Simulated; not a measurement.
Computed results, one entry a study.

```
! title: RhI3 bilayer (AB) in a perpendicular field
! method: plane-wave DFT, PBE-D3(BJ), built-in PAW (and 2 further levels or steps)
! program: unnamed code
! settings of one run: cutoff 420 eV, 6×6×1 k-mesh, Fermi-Dirac occupations, smearing width 0.05 eV, 2 layers, stack RhI3 bilayer (AB), PAW set soft 2
! cost: 11 runs, 20 min in all on 8 threads of AMD EPYC 7B13 (Zen 3), shared host (the runs of this entry)
! notes: The program’s warnings: xc potential rough in thin density. Semilocal functionals give gaps that are too small, and excitons are not included. Spin-orbit coupling is left out, which matters for the bands of elements this heavy.
! gap without field: 1.07 eV
! ionisation energy, upper face: 5.42 eV
! electron affinity, upper face: 4.35 eV
! equivalent conductor thickness, atoms held: 11.0 Å
! equivalent conductor thickness, atoms relaxed: 11.1 Å
CELL_PARAMETERS angstrom
6.78350 0.00000 0.00000
-3.39175 5.87469 0.00000
0.00000 0.00000 27.37580
ATOMIC_POSITIONS crystal
I 0.64711 0.99878 0.32876
I 0.00122 0.64833 0.32876
I 0.35167 0.35289 0.32876
Rh 0.33333 0.66667 0.38452
Rh 0.66667 0.33333 0.38387
I 0.35035 0.00178 0.43904
I 0.99822 0.34857 0.43904
I 0.65143 0.64965 0.43904
I 0.31631 0.33155 0.56096
I 0.66845 0.98476 0.56096
I 0.01524 0.68369 0.56096
Rh 0.00000 0.00000 0.61613
Rh 0.33333 0.66667 0.61548
I 0.01956 0.33455 0.67124
I 0.66545 0.68501 0.67124
I 0.31499 0.98044 0.67124
```

[Logs are printed without paths, hosts, clocks, repeated set-up lines and the standing remarks that a program may print on its own settings, such as how far it seeks lower states.]

[Hosts, paths, dates, database ids (printed as entryN), source tags and the programs' standing remarks are cut or masked in the printed files.]

[Maps of the electrostatic potential energy from the program leave out the sawtooth potential of an applied field or a dipole correction, so their vacuum need not be flat; planar profiles and work functions include it.]
